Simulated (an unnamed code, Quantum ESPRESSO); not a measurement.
# Charging W(110), 4 layers, one monolayer of Cl on longbridge sites, part 5 of 6

Aim: potential against charge for W(110), 4 layers, one monolayer of Cl on longbridge sites facing a metal electrode, and the capacitance that follows.

Quantum ESPRESSO 7.5; plane-wave DFT, PBE, GBRV ultrasoft pseudopotentials; geometry by the unnamed code with PAW datasets.

So far. Step 8 (SCF with pw.x: charge 0.0424 e): The electrode's potential over the Fermi level goes from 6.813 to 9.077 eV, the far face's from 4.912 to 4.912 eV. Step 8 (SCF with pw.x: charge 0.0424 e): Gauss's law asks for a slope of 180.95 q/A = 1.087 eV/Å in the gap; the run gives 1.088.

## (10) SCF with pw.x: constant Fermi level -5.0 eV

GC-SCF turns the question round: the Fermi level is set (gcscf_mu, against the electrode) and the charge is found.

Contents of mu0.in:

```
&control
  prefix = 'mu0'
  outdir = './out'
  pseudo_dir = './pseudo'
  calculation = 'scf'
  tprnfor = .true.
/
&system
  ibrav = 0
  nat = 5
  ntyp = 2
  ecutwfc = 40
  ecutrho = 200
  occupations = 'smearing'
  smearing = 'mv'
  degauss = 0.02
  assume_isolated = 'esm'
  esm_bc = 'bc3'
  lgcscf = .true.
  gcscf_mu = -5.0
  gcscf_conv_thr = 0.001
/
&electrons
  conv_thr = 1e-09
  mixing_beta = 0.2
  electron_maxstep = 160
  mixing_mode = 'TF'
  diagonalization = 'rmm-davidson'
  diago_rmm_conv = .false.
  diago_full_acc = .true.
/
ATOMIC_SPECIES
  W   183.8400  w_pbe_v1.2.uspp.F.UPF
  Cl  35.4500  cl_pbe_v1.4.uspp.F.UPF
CELL_PARAMETERS angstrom
  2.23445742850000 -1.58000000000000 0.00000000000000
  2.23445742850000 1.58000000000000 0.00000000000000
  0.00000000000000 0.00000000000000 24.70337228560000
ATOMIC_POSITIONS crystal
  W   0.000000000000 0.000000000000 -0.057664045120
  W   0.500000000000 0.500000000000 0.032787469080
  W   -0.000000000000 0.000000000000 0.124380683979
  W   0.500000000000 0.500000000000 0.215303411980
  Cl  0.000000000000 -0.000000000000 0.295890629408
K_POINTS automatic
  10 10 1 0 0 0
```

The run is started by

```
$ OMP_NUM_THREADS=1 mpirun -n 2 pw.x -nk 2 -in mu0.in > mu0.out
```

The program printed:

```text
[banner, memory and clock lines left out]
Program PWSCF v.7.5 starts
[citation notice left out]

[...]
Message from routine iosys:
[...]
Message from routine setup:
[...]
bravais-lattice index     =            0
     lattice parameter (alat)  =       5.1715  a.u.
     unit-cell volume          =    1177.0963 (a.u.)^3
     number of atoms/cell      =            5
     number of atomic types    =            2
     number of electrons       =        63.00
     number of Kohn-Sham states=           38
     kinetic-energy cutoff     =      40.0000  Ry
     charge density cutoff     =     200.0000  Ry
     scf convergence threshold =      1.0E-09
     mixing beta               =       0.2000
     number of iterations used =            8  TF        mixing
     Exchange-correlation=  SLA  PW   PBX  PBC
                           (   1   4   3   4   0   0   0)

     Effective Screening Medium Method
     Boundary Conditions: Vacuum-Slab-Metal
     total charge in unit cell        =   0.0000
     grid points for fit at edges     =        4

     >>>>> Grand-Canonical SCF is activated <<<<<
     Initial Total Charge  =     0.000000 e
     Target Fermi Energy   =    -5.000000 eV
     Thr. of Fermi Energy  =     0.001000 eV
     Wave-shift of Kerker  =     0.400000 bohr^-1
     Wave-shift of Hartree =     1.500000 bohr^-1
     Mixing Rate of Fermi  =     0.050000

[...]
PseudoPot. # 1 for W  read from file:
     ./pseudo/w_pbe_v1.2.uspp.F.UPF
     Pseudo is Ultrasoft + core correction, Zval = 14.0
     Generated by new atomic code, or converted to UPF format
     Using radial grid of  923 points,  8 beta functions with:
                l(1) =   0
                l(2) =   0
                l(3) =   0
                l(4) =   1
                l(5) =   1
                l(6) =   2
                l(7) =   2
                l(8) =   3
     Q(r) pseudized with  6 coefficients,  rinner =    1.350   1.350   1.350
                                                       1.350   1.350   1.350
                                                       1.350

     PseudoPot. # 2 for Cl read from file:
     ./pseudo/cl_pbe_v1.4.uspp.F.UPF
     Pseudo is Ultrasoft + core correction, Zval =  7.0
     Generated by new atomic code, or converted to UPF format
     Using radial grid of  909 points,  6 beta functions with:
                l(1) =   0
                l(2) =   0
                l(3) =   1
                l(4) =   1
                l(5) =   2
                l(6) =   2
     Q(r) pseudized with  8 coefficients,  rinner =    1.300   1.300   1.300
                                                       1.300   1.300

     atomic species   valence    mass     pseudopotential
     W                14.00   183.84000     W ( 1.00)
     Cl                7.00    35.45000     Cl( 1.00)

      4 Sym. Ops. (no inversion) found

[...]
number of k points=    31  Marzari-Vanderbilt smearing, width (Ry)=  0.0200
[...]
Dense  grid:    56249 G-vectors     FFT dimensions: (  24,  24, 216)

     Smooth grid:    40183 G-vectors     FFT dimensions: (  24,  24, 192)

     Initial potential from superposition of free atoms

     starting charge      62.5986, renormalised to      63.0000

     negative rho (up, down):  2.714E-01 0.000E+00
     Starting wfcs are   56 randomized atomic wfcs

     Self-consistent Calculation

     iteration #  1     ecut=    40.00 Ry     beta= 0.20
     Davidson diagonalization with overlap
     ethr =  1.00E-05,  avg # of iterations = 32.8

     negative rho (up, down):  2.721E-01 0.000E+00

     total energy              =    -666.26618220 Ry
     estimated scf accuracy    <       0.95014615 Ry

     total charge of GC-SCF    =      -0.01993136 e
     the Fermi energy          =     -10.15897750 eV
                        (error :       5.15897750 eV)

     iteration #  2     ecut=    40.00 Ry     beta= 0.20
[...]
negative rho (up, down):  2.723E-01 0.000E+00

[...]
total energy              =    -668.33090204 Ry
     estimated scf accuracy    <       2.76303057 Ry

     total charge of GC-SCF    =      -0.01159885 e
     the Fermi energy          =       0.91773857 eV
                        (error :       5.91773857 eV)

     iteration #  3     ecut=    40.00 Ry     beta= 0.20
     RMM-DIIS diagonalization
     c_bands:  5 eigenvalues not converged
     c_bands:  7 eigenvalues not converged
     c_bands:  7 eigenvalues not converged
     c_bands:  4 eigenvalues not converged
     c_bands:  6 eigenvalues not converged
     c_bands:  6 eigenvalues not converged
     c_bands:  3 eigenvalues not converged
     c_bands:  5 eigenvalues not converged
     c_bands:  3 eigenvalues not converged
     c_bands:  7 eigenvalues not converged
     c_bands:  8 eigenvalues not converged
     c_bands:  4 eigenvalues not converged
     c_bands:  7 eigenvalues not converged
     c_bands:  7 eigenvalues not converged
     c_bands:  5 eigenvalues not converged
     c_bands:  7 eigenvalues not converged
[...]
negative rho (up, down):  2.724E-01 0.000E+00

[...]
total energy              =    -669.65301982 Ry
     estimated scf accuracy    <       0.18968219 Ry

     total charge of GC-SCF    =      -0.01126994 e
     the Fermi energy          =      -3.78793342 eV
                        (error :       1.21206658 eV)

     iteration #  4     ecut=    40.00 Ry     beta= 0.20
     RMM-DIIS diagonalization
     c_bands:  5 eigenvalues not converged
     c_bands:  5 eigenvalues not converged
     c_bands:  6 eigenvalues not converged
     c_bands:  6 eigenvalues not converged
     c_bands:  7 eigenvalues not converged
     c_bands:  7 eigenvalues not converged
     c_bands:  4 eigenvalues not converged
     c_bands:  5 eigenvalues not converged
     c_bands:  3 eigenvalues not converged
     c_bands:  8 eigenvalues not converged
     c_bands:  5 eigenvalues not converged
     c_bands:  7 eigenvalues not converged
     c_bands:  7 eigenvalues not converged
     c_bands:  5 eigenvalues not converged
     c_bands:  7 eigenvalues not converged
     c_bands:  4 eigenvalues not converged
[...]
negative rho (up, down):  2.731E-01 0.000E+00

[...]
total energy              =    -669.64618749 Ry
     estimated scf accuracy    <       0.10118719 Ry

     total charge of GC-SCF    =      -0.00995012 e
     the Fermi energy          =      -4.19106488 eV
                        (error :       0.80893512 eV)

     iteration #  5     ecut=    40.00 Ry     beta= 0.20
[...]
c_bands:  1 eigenvalues not converged
[...]
negative rho (up, down):  2.740E-01 0.000E+00

[...]
total energy              =    -669.66734014 Ry
     estimated scf accuracy    <       0.06325407 Ry

     total charge of GC-SCF    =      -0.00860224 e
     the Fermi energy          =      -4.90801856 eV
                        (error :       0.09198144 eV)

     iteration #  6     ecut=    40.00 Ry     beta= 0.20
     RMM-DIIS diagonalization
     c_bands:  2 eigenvalues not converged
     c_bands:  1 eigenvalues not converged
     c_bands:  3 eigenvalues not converged
     c_bands:  2 eigenvalues not converged
     c_bands:  2 eigenvalues not converged
     c_bands:  1 eigenvalues not converged
     c_bands:  1 eigenvalues not converged
     c_bands:  2 eigenvalues not converged
     c_bands:  2 eigenvalues not converged
[...]
negative rho (up, down):  2.765E-01 0.000E+00

[...]
total energy              =    -669.63714500 Ry
     estimated scf accuracy    <       0.08586593 Ry

     total charge of GC-SCF    =      -0.00649194 e
     the Fermi energy          =      -4.42898658 eV
                        (error :       0.57101342 eV)

[...]
iteration # 36     ecut=    40.00 Ry     beta= 0.20
     RMM-DIIS diagonalization
[...]
negative rho (up, down):  2.808E-01 0.000E+00

[...]
total energy              =    -669.67122025 Ry
     estimated scf accuracy    <          2.9E-09 Ry

     total charge of GC-SCF    =       0.00402535 e
     the Fermi energy          =      -4.99949123 eV
                        (error :       0.00050877 eV)

     iteration # 37     ecut=    40.00 Ry     beta= 0.20
     RMM-DIIS diagonalization
[...]
negative rho (up, down):  2.808E-01 0.000E+00

[...]
total energy              =    -669.67126945 Ry
     estimated scf accuracy    <          2.5E-09 Ry

     total charge of GC-SCF    =       0.00402623 e
     the Fermi energy          =      -4.99959728 eV
                        (error :       0.00040272 eV)

     iteration # 38     ecut=    40.00 Ry     beta= 0.20
     RMM-DIIS diagonalization
[...]
negative rho (up, down):  2.808E-01 0.000E+00

[...]
total energy              =    -669.67130298 Ry
     estimated scf accuracy    <          1.6E-09 Ry

     total charge of GC-SCF    =       0.00402629 e
     the Fermi energy          =      -4.99961690 eV
                        (error :       0.00038310 eV)

     iteration # 39     ecut=    40.00 Ry     beta= 0.20
     RMM-DIIS diagonalization
[...]
negative rho (up, down):  2.808E-01 0.000E+00

[...]
End of self-consistent calculation

          k = 0.0000 0.0000 0.0000 (  5003 PWs)   bands (ev):

   -79.6305 -79.2399 -79.1617 -79.0051 -44.1698 -43.8134 -43.4650 -43.3316
   -43.1673 -43.1367 -42.9557 -42.9330 -42.8671 -42.8449 -42.7123 -42.5405
   -23.0871 -14.2651 -13.2584 -12.0047 -11.1673  -9.7246  -8.4902  -7.9719
    -7.3894  -7.1612  -6.7156  -6.5263  -6.4993  -6.2872  -5.5132  -5.3342
    -4.8718  -3.9890  -3.7674  -3.2295  -3.1788  -2.8632

          k = 0.0612 0.0866 0.0000 (  4991 PWs)   bands (ev):

   -79.6238 -79.2319 -79.1563 -78.9992 -44.1468 -43.8021 -43.5268 -43.3556
   -43.2150 -43.1503 -43.0226 -42.9398 -42.9105 -42.8783 -42.7570 -42.5828
   -22.9498 -13.9275 -12.9633 -11.7103 -10.8135  -9.6343  -8.4381  -8.0411
    -7.8483  -7.1606  -6.8542  -6.8447  -6.5645  -6.0650  -5.7050  -5.4733
    -5.1335  -3.9099  -3.8067  -3.5303  -3.3029  -3.0329

[...]
the Fermi energy is    -4.9996 ev

!    total energy              =    -669.67109090 Ry
     estimated scf accuracy    <          3.9E-10 Ry

!    total charge of GC-SCF    =       0.00410107 e
     smearing contrib. (-TS)   =       0.00000424 Ry
     internal energy E=F+TS    =    -669.67109514 Ry

     The total energy is F=E-TS. E is the sum of the following terms:
     one-electron contribution =  -60722.42722928 Ry
     hartree contribution      =   30338.76867639 Ry
     xc contribution           =    -174.39506405 Ry
     ewald contribution        =   29888.38402892 Ry
     pot.stat. contrib. (-muN) =      -0.00150712 Ry

     convergence has been achieved in  39 iterations

     negative rho (up, down):  2.808E-01 0.000E+00

     Forces acting on atoms (cartesian axes, Ry/au):

     atom    1 type  1   force =     0.00000000    0.00000000    0.01491030
     atom    2 type  1   force =     0.00000000    0.00000000   -0.01539875
     atom    3 type  1   force =     0.00000000    0.00000000   -0.00014560
     atom    4 type  1   force =     0.00000000    0.00000000    0.00149227
     atom    5 type  2   force =     0.00000000    0.00000000   -0.00064860

     Total force =     0.021497     Total SCF correction =     0.000706

[...]
```

Read from the output:

| Quantity | Value |
| --- | --- |
| Fermi energy | -5.000 eV |
| charge found by GC-SCF | 0.004101 e |
| vacuum line at the lower end of the cell, over the Fermi level | 4.900 eV |
| slope of the potential above | 0.1054 eV/Å |
| vacuum line at the upper end of the cell, over the Fermi level | 5.000 eV |

The potential energy, planar mean oscillates, so the rows of the table below give means over windows of 2.29 Å about each position, cut where the curve ends. Its maxima inside the range that stand out by 2 % of the span (Å: eV): -0.3: -2.76, 1.9: -2.68, 4.2: -2.85, 6.5: -3.43. Its minima: -1.4: -15.2, 0.8: -15.8, 3.1: -15.8, 5.4: -15.9, 7.3: -20.7.

Electrostatic potential energy of an electron; zero at the Fermi level. Potential energy, planar mean against z; means over each step:

```
 z (Å)  potential energy, planar mean (eV)
-11.21                                4.90
 -8.91                                4.90
 -6.62                                4.90
 -4.33                                4.71
 -2.04                               -6.76
  0.25                               -9.69
  2.54                               -9.64
  4.83                               -9.89
  7.12                               -8.90
  9.41                                4.38
 11.70                                4.90
```

Gauss's law asks for a slope of 180.95 q/A = 0.105 eV/Å in the gap; the run gives 0.105.

## (11) Ground state: constant Fermi level -5.5 eV

mu1.in, as its differences from the input of step 10:

```diff
@@ -1,3 +1,3 @@
 &control
-  prefix = 'mu0'
+  prefix = 'mu1'
   outdir = './out'
@@ -19,3 +19,3 @@
   lgcscf = .true.
-  gcscf_mu = -5.0
+  gcscf_mu = -5.5
   gcscf_conv_thr = 0.001
```

The run is started by

```
$ OMP_NUM_THREADS=1 mpirun -n 2 pw.x -nk 2 -in mu1.in > mu1.out
```

The program printed:

```text
[banner, memory and clock lines left out]
Program PWSCF v.7.5 starts
[...]
Message from routine iosys:
[...]
Message from routine setup:
[...]
number of electrons       =        63.00
     number of Kohn-Sham states=           38
     kinetic-energy cutoff     =      40.0000  Ry
     charge density cutoff     =     200.0000  Ry
[...]
number of k points=    31  Marzari-Vanderbilt smearing, width (Ry)=  0.0200
[...]
Dense  grid:    56249 G-vectors     FFT dimensions: (  24,  24, 216)
[...]
negative rho (up, down):  2.714E-01 0.000E+00
     Starting wfcs are   56 randomized atomic wfcs
[...]
negative rho (up, down):  2.720E-01 0.000E+00
[...]
estimated scf accuracy    <       0.94360878 Ry
[...]
the Fermi energy          =     -10.18397750 eV
[...]
negative rho (up, down):  2.722E-01 0.000E+00
[...]
estimated scf accuracy    <       2.68232636 Ry
[...]
the Fermi energy          =       0.55276475 eV
[...]
negative rho (up, down):  2.723E-01 0.000E+00
[...]
estimated scf accuracy    <       0.16429524 Ry
[...]
the Fermi energy          =      -4.13240324 eV
[...]
negative rho (up, down):  2.730E-01 0.000E+00
[...]
estimated scf accuracy    <       0.09334016 Ry
[...]
the Fermi energy          =      -4.73369112 eV
[...]
negative rho (up, down):  2.761E-01 0.000E+00
[...]
estimated scf accuracy    <       0.05804089 Ry
[...]
the Fermi energy          =      -4.99045159 eV
[...]
negative rho (up, down):  2.768E-01 0.000E+00
[...]
estimated scf accuracy    <       0.10813930 Ry
[...]
the Fermi energy          =      -5.43061659 eV
[...]
negative rho (up, down):  2.782E-01 0.000E+00
[...]
estimated scf accuracy    <       0.00403623 Ry
[...]
the Fermi energy          =      -5.50968953 eV
[...]
negative rho (up, down):  2.791E-01 0.000E+00
[...]
estimated scf accuracy    <       0.00588536 Ry
[...]
the Fermi energy          =      -5.36057623 eV
[...]
negative rho (up, down):  2.800E-01 0.000E+00
[...]
estimated scf accuracy    <       0.00062172 Ry
[...]
the Fermi energy          =      -5.31895058 eV
[...]
negative rho (up, down):  2.799E-01 0.000E+00
[...]
estimated scf accuracy    <       0.00026719 Ry
[...]
the Fermi energy          =      -5.37712637 eV
[...]
negative rho (up, down):  2.805E-01 0.000E+00
[...]
estimated scf accuracy    <       0.00029967 Ry
[...]
the Fermi energy          =      -5.40615765 eV
[...]
negative rho (up, down):  2.807E-01 0.000E+00
[...]
estimated scf accuracy    <       0.00015029 Ry
[...]
the Fermi energy          =      -5.44320079 eV
[...]
negative rho (up, down):  2.804E-01 0.000E+00
[...]
estimated scf accuracy    <       0.00003334 Ry
[...]
the Fermi energy          =      -5.45231391 eV
[...]
negative rho (up, down):  2.802E-01 0.000E+00
[...]
estimated scf accuracy    <       0.00003699 Ry
[...]
the Fermi energy          =      -5.45068088 eV
[...]
negative rho (up, down):  2.801E-01 0.000E+00
[...]
estimated scf accuracy    <       0.00001574 Ry
[...]
the Fermi energy          =      -5.45406569 eV
[...]
negative rho (up, down):  2.800E-01 0.000E+00
[...]
estimated scf accuracy    <       0.00001114 Ry
[...]
the Fermi energy          =      -5.45902988 eV
[...]
negative rho (up, down):  2.800E-01 0.000E+00
[...]
estimated scf accuracy    <       0.00000363 Ry
[...]
the Fermi energy          =      -5.47271132 eV
[...]
negative rho (up, down):  2.800E-01 0.000E+00
[...]
estimated scf accuracy    <       0.00000269 Ry
[...]
the Fermi energy          =      -5.47614217 eV
[...]
negative rho (up, down):  2.801E-01 0.000E+00
[...]
estimated scf accuracy    <       0.00000223 Ry
[...]
the Fermi energy          =      -5.47760738 eV
[...]
negative rho (up, down):  2.801E-01 0.000E+00
[...]
estimated scf accuracy    <       0.00000069 Ry
[...]
the Fermi energy          =      -5.48532609 eV
[...]
negative rho (up, down):  2.801E-01 0.000E+00
[...]
estimated scf accuracy    <       0.00000059 Ry
[...]
the Fermi energy          =      -5.48649005 eV
[...]
negative rho (up, down):  2.801E-01 0.000E+00
[...]
estimated scf accuracy    <       0.00000034 Ry
[...]
the Fermi energy          =      -5.48873591 eV
[...]
negative rho (up, down):  2.801E-01 0.000E+00
[...]
estimated scf accuracy    <       0.00000017 Ry
[...]
the Fermi energy          =      -5.49549803 eV
[...]
negative rho (up, down):  2.803E-01 0.000E+00
[...]
estimated scf accuracy    <       0.00000015 Ry
[...]
the Fermi energy          =      -5.49557228 eV
[...]
negative rho (up, down):  2.804E-01 0.000E+00
[...]
estimated scf accuracy    <       0.00000011 Ry
[...]
the Fermi energy          =      -5.49818445 eV
[...]
negative rho (up, down):  2.804E-01 0.000E+00
[...]
estimated scf accuracy    <       0.00000008 Ry
[...]
the Fermi energy          =      -5.50002277 eV
[...]
negative rho (up, down):  2.806E-01 0.000E+00
[...]
estimated scf accuracy    <       0.00000007 Ry
[...]
the Fermi energy          =      -5.50019814 eV
[...]
negative rho (up, down):  2.806E-01 0.000E+00
[...]
estimated scf accuracy    <       0.00000003 Ry
[...]
the Fermi energy          =      -5.50098412 eV
[...]
negative rho (up, down):  2.807E-01 0.000E+00
[...]
estimated scf accuracy    <       0.00000003 Ry
[...]
the Fermi energy          =      -5.50117558 eV
[...]
negative rho (up, down):  2.807E-01 0.000E+00
[...]
estimated scf accuracy    <       0.00000002 Ry
[...]
the Fermi energy          =      -5.50138113 eV
[...]
negative rho (up, down):  2.807E-01 0.000E+00
[...]
estimated scf accuracy    <       0.00000002 Ry
[...]
the Fermi energy          =      -5.50126140 eV
[...]
negative rho (up, down):  2.807E-01 0.000E+00
[...]
estimated scf accuracy    <       0.00000001 Ry
[...]
the Fermi energy          =      -5.50037642 eV
[...]
negative rho (up, down):  2.807E-01 0.000E+00
[...]
estimated scf accuracy    <          7.2E-09 Ry
[...]
the Fermi energy          =      -5.49987194 eV
[...]
negative rho (up, down):  2.808E-01 0.000E+00
[...]
estimated scf accuracy    <          4.8E-09 Ry
[...]
the Fermi energy          =      -5.49940053 eV
[...]
negative rho (up, down):  2.808E-01 0.000E+00
[...]
estimated scf accuracy    <          4.4E-09 Ry
[...]
the Fermi energy          =      -5.49955177 eV
[...]
negative rho (up, down):  2.808E-01 0.000E+00
[...]
estimated scf accuracy    <          1.5E-09 Ry
[...]
the Fermi energy          =      -5.49978242 eV
[...]
negative rho (up, down):  2.808E-01 0.000E+00
[...]
estimated scf accuracy    <          1.2E-09 Ry
[...]
the Fermi energy          =      -5.49969520 eV
[...]
negative rho (up, down):  2.808E-01 0.000E+00
[...]
the Fermi energy is    -5.4997 ev
!    total energy              =    -669.67130957 Ry
     estimated scf accuracy    <          5.5E-10 Ry
!    total charge of GC-SCF    =       0.00883424 e
     smearing contrib. (-TS)   =      -0.00001405 Ry
     internal energy E=F+TS    =    -669.67129552 Ry
[...]
one-electron contribution =  -60720.14271853 Ry
     hartree contribution      =   30336.48267632 Ry
     xc contribution           =    -174.39171105 Ry
     ewald contribution        =   29888.38402892 Ry
[...]
convergence has been achieved in  38 iterations
     negative rho (up, down):  2.808E-01 0.000E+00
[...]
Total force =     0.021615     Total SCF correction =     0.000300
[...]
```

This step gave:

* Fermi energy: -5.500 eV
* charge found by GC-SCF: 0.008834 e
* vacuum line at the lower end of the cell, over the Fermi level: 4.910 eV
* slope of the potential above: 0.2268 eV/Å
* vacuum line at the upper end of the cell, over the Fermi level: 5.500 eV

Gauss's law asks for a slope of 180.95 q/A = 0.226 eV/Å in the gap; the run gives 0.227.

(Continued in part 6 of 6.)

[Logs are printed without paths, hosts, clocks, repeated set-up lines and the standing remarks that a program may print on its own settings, such as how far it seeks lower states.]

[Hosts, paths, dates, database ids (printed as entryN), source tags and the programs' standing remarks are cut or masked in the printed files.]

[Maps of the electrostatic potential energy from the unnamed code leave out the sawtooth potential of an applied field or a dipole correction, so their vacuum need not be flat; planar profiles and work functions include it.]
